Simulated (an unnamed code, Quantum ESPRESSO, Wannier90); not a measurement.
# straight B chain, spacing 1.44 Å: Wannier functions and conductance, part 4 of 6

How many channels does the wire offer, and does a small Wannier basis get them right? The wire: straight B chain, spacing 1.44 Å.

Quantum ESPRESSO 7.5 and Wannier90 3.1.0; plane-wave DFT, PBE, GBRV ultrasoft pseudopotentials; cross-check by the unnamed code with PAW datasets.

So far. Step 2 (Ground state): The run needed 10 iterations to bring the estimated error under 1e-07 Ry. Step 6 (Wannier functions and transport, with dis_win_max − E_F …): The outer window must hold at least num_wann states at every k: widen it, with enough bands computed to fill it.

### Step 9. Localisation, bands and conductance

Level of this step: maximally localised Wannier functions and ballistic conductance; plane-wave DFT, PBE, GBRV ultrasoft pseudopotentials (Wannier90).

After disentangling and localising, transport_mode = bulk builds principal layers from hoppings within dist_cutoff and counts open channels.

Contents of wan.win:

```
num_wann = 4
num_bands = 25
num_iter = 200
num_print_cycles = 20
conv_tol = 1e-8
conv_window = 5
guiding_centres = true
dis_num_iter = 1500
dis_conv_tol = 1e-8
dis_win_min = -25.8423
dis_win_max = 15.1577
dis_froz_max = -3.3423
search_shells = 120
fermi_energy = -4.8423

transport = true
transport_mode = bulk
one_dim_axis = z
dist_cutoff = 17.2
dist_cutoff_mode = one_dim
tran_win_min = -4.0
tran_win_max = 2.0
tran_energy_step = 0.02

bands_plot = true
bands_num_points = 96
begin kpoint_path
G 0.0 0.0 0.0 Z 0.0 0.0 0.5
end kpoint_path

begin projections
B:s;p
end projections

begin unit_cell_cart
ang
  8.0000000000 0.0000000000 0.0000000000
  0.0000000000 8.0000000000 0.0000000000
  0.0000000000 0.0000000000 1.4415000000
end unit_cell_cart

begin atoms_frac
  B  0.0000000000 0.0000000000 0.0000000000
end atoms_frac

mp_grid = 1 1 24
begin kpoints
  0.0 0.0 0.0000000000
  0.0 0.0 0.0416666667
  0.0 0.0 0.0833333333
  0.0 0.0 0.1250000000
  0.0 0.0 0.1666666667
  0.0 0.0 0.2083333333
  0.0 0.0 0.2500000000
  0.0 0.0 0.2916666667
  0.0 0.0 0.3333333333
  0.0 0.0 0.3750000000
  0.0 0.0 0.4166666667
  0.0 0.0 0.4583333333
  0.0 0.0 0.5000000000
  0.0 0.0 0.5416666667
  0.0 0.0 0.5833333333
  0.0 0.0 0.6250000000
  0.0 0.0 0.6666666667
  0.0 0.0 0.7083333333
  0.0 0.0 0.7500000000
  0.0 0.0 0.7916666667
  0.0 0.0 0.8333333333
  0.0 0.0 0.8750000000
  0.0 0.0 0.9166666667
  0.0 0.0 0.9583333333
end kpoints
```

Command:

```bash
> OMP_NUM_THREADS=1 wannier90.x wan > wan.run.log
```

What it wrote:

```text
[banner, memory and clock lines left out]
+---------------------------------------------------+
             |                                                   |
             |                   WANNIER90                       |
             |                                                   |
             +---------------------------------------------------+
             |                                                   |
             |        Welcome to the Maximally-Localized         |
             |        Generalized Wannier Functions code         |
             |                             |
             |                                                   |
             |                                                   |
             |  Wannier90 Developer Group:                       |
             |    Giovanni Pizzi    (EPFL)                       |
             |    Valerio Vitale    (Cambridge)                  |
             |    David Vanderbilt  (Rutgers University)         |
             |    Nicola Marzari    (EPFL)                       |
             |    Ivo Souza         (Universidad del Pais Vasco) |
             |    Arash A. Mostofi  (Imperial College London)    |
             |    Jonathan R. Yates (University of Oxford)       |
             |                                                   |
             |  For the full list of Wannier90 3.x authors,      |
             |  please check the code documentation and the      |
             |  README on the GitHub page of the code            |
             |                                                   |
             |                                                   |
             |                                                   |
             |  [ref] "Wannier90 as a community code:            |
             |        new features and applications",            |
             |        165902 (2020).                             |
             |            |
             |                                                   |
             |  in any publications arising from the use of      |
             |                                                   |
             |  [ref] "Maximally Localized Generalised Wannier   |
             |         Functions for Composite Energy Bands"     |
             |         N. Marzari and D. Vanderbilt              |
             |         Phys. Rev. B 56 12847 (1997)              |
             |                                                   |
             |  [ref] "Maximally Localized Wannier Functions     |
             |         for Entangled Energy Bands"               |
             |         I. Souza, N. Marzari and D. Vanderbilt    |
             |         Phys. Rev. B 65 035109 (2001)             |
             |                                                   |
             |                                                   |
             | Copyright (c) 1996-2020                           |
             |        The Wannier90 Developer Group and          |
             |        individual contributors                    |
             |                                                   |
             |      Release: 3.1.0        5th March    2020      |
             |                                                   |
             | This program is free software; you can            |
             | redistribute it and/or modify it under the terms  |
             | of the GNU General Public License as published by |
             | the Free Software Foundation; either version 2 of |
             | the License, or (at your option) any later version|
             |                                                   |
             | This program is distributed in the hope that it   |
             | will be useful, but WITHOUT ANY WARRANTY; without |
             | even the implied warranty of MERCHANTABILITY or   |
             | FITNESS FOR A PARTICULAR PURPOSE. See the GNU     |
             | General Public License for more details.          |
             |                                                   |
             | You should have received a copy of the GNU General|
             | Public License along with this program; if not,   |
             | write to the Free Software Foundation, Inc.,      |
             | 675 Mass Ave, Cambridge, MA 02139, USA.           |
             |                                                   |
             +---------------------------------------------------+
             +---------------------------------------------------+

 ******************************************************************************
 * -> Using CODATA 2006 constant values                                       *
 *    (                      *
 * -> Using Bohr value from CODATA                                            *
 ******************************************************************************

 Running in serial (with parallel executable)

                                    ------
                                    SYSTEM
                                    ------

                              Lattice Vectors (Ang)
                    a_1     8.000000   0.000000   0.000000
                    a_2     0.000000   8.000000   0.000000
                    a_3     0.000000   0.000000   1.441500

                   Unit Cell Volume:      92.25600  (Ang^3)

                        Reciprocal-Space Vectors (Ang^-1)
                    b_1     0.785398   0.000000   0.000000
                    b_2     0.000000   0.785398   0.000000
                    b_3     0.000000   0.000000   4.358783

 *----------------------------------------------------------------------------*
 |   Site       Fractional Coordinate          Cartesian Coordinate (Ang)     |
 +----------------------------------------------------------------------------+
 | B    1   0.00000   0.00000   0.00000   |    0.00000   0.00000   0.00000    |
 *----------------------------------------------------------------------------*
                                ------------
                                K-POINT GRID
                                ------------

             Grid size =  1 x  1 x 24      Total points =   24

 *---------------------------------- MAIN ------------------------------------*
 |  Number of Wannier Functions               :                 4             |
 |  Number of Objective Wannier Functions     :                 4             |
 |  Number of input Bloch states              :                25             |
 |  Output verbosity (1=low, 5=high)          :                 1             |
[...]
WF centre and spread    4  (  0.006361, -0.634597,  0.000061 )     1.08544165
  Sum of centres and spreads (  0.017966,  0.678527, -0.720718 )     4.86971953

     40    -0.646E-03     0.0562640582        4.8697195338       1.74  <-- CONV
        O_D=      0.1888474 O_OD=      0.8344894 O_TOT=      4.8697195 <-- SPRD
 Delta: O_D=  0.1233234E-02 O_OD= -0.1879039E-02 O_TOT= -0.6458051E-03 <-- DLTA
 Cycle:     60
[...]
Sum of centres and spreads (  0.015528,  0.686244, -0.720756 )     4.86687235

     60    -0.469E-04     0.0122618165        4.8668723495       1.75  <-- CONV
        O_D=      0.1945565 O_OD=      0.8259332 O_TOT=      4.8668723 <-- SPRD
 Delta: O_D=  0.2143060E-03 O_OD= -0.2612205E-03 O_TOT= -0.4691453E-04 <-- DLTA
 Cycle:     80
[...]
Sum of centres and spreads (  0.011146,  0.687030, -0.720746 )     4.86533614

     80    -0.143E-03     0.0286202971        4.8653361372       1.76  <-- CONV
        O_D=      0.1951387 O_OD=      0.8238148 O_TOT=      4.8653361 <-- SPRD
 Delta: O_D= -0.7676739E-04 O_OD= -0.6673234E-04 O_TOT= -0.1434997E-03 <-- DLTA
 Cycle:    100
[...]
Sum of centres and spreads (  0.005618,  0.686925, -0.720745 )     4.86231362

    100    -0.221E-03     0.0305012997        4.8623136179       1.77  <-- CONV
        O_D=      0.1951666 O_OD=      0.8207644 O_TOT=      4.8623136 <-- SPRD
 Delta: O_D=  0.6767783E-04 O_OD= -0.2886842E-03 O_TOT= -0.2210064E-03 <-- DLTA

 Writing checkpoint file wan.chk... done

 Cycle:    120
[...]
Sum of centres and spreads ( -0.001600,  0.686724, -0.720761 )     4.85587694

    120    -0.376E-03     0.0344265192        4.8558769360       1.78  <-- CONV
        O_D=      0.1952690 O_OD=      0.8142253 O_TOT=      4.8558769 <-- SPRD
 Delta: O_D=  0.2053904E-03 O_OD= -0.5814720E-03 O_TOT= -0.3760816E-03 <-- DLTA
 Cycle:    140
[...]
Sum of centres and spreads ( -0.006803,  0.686567, -0.720746 )     4.84653498

    140    -0.650E-03     0.0614906535        4.8465349821       1.79  <-- CONV
        O_D=      0.1946175 O_OD=      0.8055348 O_TOT=      4.8465350 <-- SPRD
 Delta: O_D= -0.3946366E-03 O_OD= -0.2553001E-03 O_TOT= -0.6499367E-03 <-- DLTA
 Cycle:    160
[...]
Sum of centres and spreads ( -0.008728,  0.686533, -0.720747 )     4.83817686

    160    -0.423E-03     0.0422503058        4.8381768630       1.80  <-- CONV
        O_D=      0.1936421 O_OD=      0.7981521 O_TOT=      4.8381769 <-- SPRD
 Delta: O_D=  0.4352071E-04 O_OD= -0.4666898E-03 O_TOT= -0.4231691E-03 <-- DLTA
 Cycle:    180
[...]
Sum of centres and spreads ( -0.008312,  0.686766, -0.720757 )     4.83151313

    180    -0.244E-03     0.0280313990        4.8315131341       1.81  <-- CONV
        O_D=      0.1923143 O_OD=      0.7928162 O_TOT=      4.8315131 <-- SPRD
 Delta: O_D=  0.8950225E-05 O_OD= -0.2526015E-03 O_TOT= -0.2436513E-03 <-- DLTA
 Cycle:    200
  WF centre and spread    1  (  0.121860,  1.093406,  0.000008 )     1.63846631
  WF centre and spread    2  (  0.062767,  0.216233, -0.720757 )     0.91978826
  WF centre and spread    3  ( -0.424780, -0.067977, -0.000001 )     1.18092454
  WF centre and spread    4  (  0.233177, -0.554417,  0.000001 )     1.08816784
  Sum of centres and spreads ( -0.006976,  0.687245, -0.720748 )     4.82734696

    200    -0.219E-03     0.0357712289        4.8273469553       1.82  <-- CONV
        O_D=      0.1909853 O_OD=      0.7899790 O_TOT=      4.8273470 <-- SPRD
 Delta: O_D= -0.1526192E-03 O_OD= -0.6627432E-04 O_TOT= -0.2188935E-03 <-- DLTA

 Writing checkpoint file wan.chk... done

 Final State
  WF centre and spread    1  (  0.121860,  1.093406,  0.000008 )     1.63846631
  WF centre and spread    2  (  0.062767,  0.216233, -0.720757 )     0.91978826
  WF centre and spread    3  ( -0.424780, -0.067977, -0.000001 )     1.18092454
  WF centre and spread    4  (  0.233177, -0.554417,  0.000001 )     1.08816784
  Sum of centres and spreads ( -0.006976,  0.687245, -0.720748 )     4.82734696

         Spreads (Ang^2)       Omega I      =     3.846382655
        ================       Omega D      =     0.190985299
                               Omega OD     =     0.789979001
    Final Spread (Ang^2)       Omega Total  =     4.827346955

 Writing checkpoint file wan.chk... done

 *---------------------------------------------------------------------------*
 |                               PLOTTING                                    |
 *---------------------------------------------------------------------------*

 Translated centres
    translation centre in fractional coordinate:  0.000000  0.000000  0.000000
  WF centre     1  (  0.121860,  1.093406,  0.000008 )
  WF centre     2  (  0.062767,  0.216233,  0.720743 )
  WF centre     3  ( -0.424780, -0.067977, -0.000001 )
  WF centre     4  (  0.233177, -0.554417,  0.000001 )

 Calculating interpolated band-structure

 *---------------------------------------------------------------------------*
 |                              TRANSPORT                                    |
 *---------------------------------------------------------------------------*

 Calculation of Quantum Conductance and DoS: bulk mode

 Maximum imaginary part of the real-space Hamiltonian:     0.064899

     Maximum real part of the real-space Hamiltonian at each lattice point
            Lattice point R           Max |H_ij(R)|
                 -13                     0.000000
                 -12                     0.000909
                 -11                     0.003655
                 -10                     0.004660
                  -9                     0.006356
                  -8                     0.010302
                  -7                     0.016010
                  -6                     0.027192
                  -5                     0.050806
                  -4                     0.092957
                  -3                     0.210103
                  -2                     0.847633
                  -1                     3.502947
                   0                     5.630762
                   1                     3.502947
                   2                     0.847633
[...]
6                     0.027192
                   7                     0.016010
                   8                     0.010302
                   9                     0.006356
                  10                     0.004660
                  11                     0.003655
                  12                     0.000909
                  13                     0.000000

 Number of unit cells inside the principal layer:    12
 Number of Wannier Functions inside the principal layer:    48

 Calculating quantum conductance and density of states... done

 All done: wannier90 exiting
[key lines of the parts left out:]
|  Fermi energy (eV)                         :            -4.842             |
```

This step gave:

- lead channels at the Fermi level, one spin: 2.000
- total spread: 4.827 Å²
- gauge-invariant spread: 3.846 Å²
- largest misfit to plane-wave levels between mesh points, inside the frozen window: 0.003564 eV

Per spin. Table of quantum conductance of the perfect wire, open channels by energy, zero at the Fermi level:

energy (eV), quantum conductance of the perfect wire, open channels and a bar:
```
   -4.000       1.00 ###############
   -3.800       1.00 ###############
   -3.600       1.00 ###############
   -3.400       1.00 ###############
   -3.200       1.00 ###############
   -3.000       1.00 ###############
   -2.800       1.00 ###############
   -2.600       1.00 ###############
   -2.400       0.00 
   -2.200       0.00 
   -2.000       0.00 
   -1.800       0.00 
   -1.600       0.00 
   -1.400       0.00 
   -1.200       0.00 
   -1.020       2.00 ##############################
   -0.800       2.00 ##############################
   -0.600       2.00 ##############################
   -0.400       2.00 ##############################
   -0.200       2.00 ##############################
    0.000       2.00 ##############################
    0.200       2.00 ##############################
    0.400       2.00 ##############################
    0.600       2.00 ##############################
    0.800       2.00 ##############################
    1.000       2.00 ##############################
    1.200       2.00 ##############################
    1.400       2.00 ##############################
    1.600       2.00 ##############################
    1.800       2.00 ##############################
    2.000       2.00 ##############################
```

Wannier functions:

| no. | x (Å) | y (Å) | z (Å) | spread (Å²) |
| --- | --- | --- | --- | --- |
| 1 | 0.1219 | 1.093 | 8.00e-6 | 1.638 |
| 2 | 0.06277 | 0.2162 | -0.7208 | 0.9198 |
| 3 | -0.4248 | -0.06798 | -1.00e-6 | 1.181 |
| 4 | 0.2332 | -0.5544 | 1.00e-6 | 1.088 |

The electronic bands at the labelled points (eV, zero at the Fermi level; # counts the bands kept):

| point | #1 | #2 | #3 | #4 |
| --- | --- | --- | --- | --- |
| Γ | -8.15 | -1.10 | -1.10 | 9.06 |
| halfway | -5.73 | 3.27 | 3.31 | 12.20 |
| Z | -2.42 | 11.86 | 13.38 | 13.38 |

The electronic bands as a text plot (rows in eV, shown from -8.0 to 8.0 only):

```
    7.7 |                                       **
    7.0 |                                      *
    6.3 |                                    **
    5.7 |                                  **
    5.0 |                                **
    4.3 |                              **
    3.7 |                            **
    3.0 |                          **
    2.3 |                        **
    1.7 |                     ***
    1.0 |                  ***
    0.3 |              ****
   -0.3 |         *****
   -1.0 |*********
   -1.7 |
   -2.3 |                                                  ******
   -3.0 |                                           *******
   -3.7 |                                       ****
   -4.3 |                                   ****
   -5.0 |                               ****
   -5.7 |                          *****
   -6.3 |                     *****
   -7.0 |               ******
   -7.7 |       ********
         Γ                                                      Z
```

Bands and channels are those of the Wannier model: bands that were not projected, and all outside the frozen window, are missing or only approximate.

Disentanglement stopped at its cap on iterations, so these spreads are not final.

### Step 10. Neighbour list from wannier90 -pp, with dist_cutoff = 1.73

A sensitivity test on the input.

wan_w.win is the input of step 9 with these lines changed:

```diff
@@ -18,3 +18,3 @@
 one_dim_axis = z
-dist_cutoff = 17.2
+dist_cutoff = 1.73
 dist_cutoff_mode = one_dim
```

Command:

```bash
> OMP_NUM_THREADS=1 wannier90.x -pp wan_w > wan_w.pp.log
```

### Step 11. Overlaps and projections

The follow-up step for that run.

Contents of wan_w.p2w.in:

```
&inputpp
  prefix = 'nscf'
  outdir = './out'
  seedname = 'wan_w'
  write_mmn = .true.
  write_amn = .true.
  write_unk = .false.
/
```

Command:

```bash
> OMP_NUM_THREADS=1 mpirun -n 4 pw2wannier90.x -in wan_w.p2w.in > wan_w.p2w.out
```

(Continued in part 5 of 6.)

[Logs are printed without paths, hosts, clocks, repeated set-up lines and the standing remarks that a program may print on its own settings, such as how far it seeks lower states.]

[Hosts, paths, dates, database ids (printed as entryN), source tags and the programs' standing remarks are cut or masked in the printed files.]

[Maps of the electrostatic potential energy from the unnamed code leave out the sawtooth potential of an applied field or a dipole correction, so their vacuum need not be flat; planar profiles and work functions include it.]
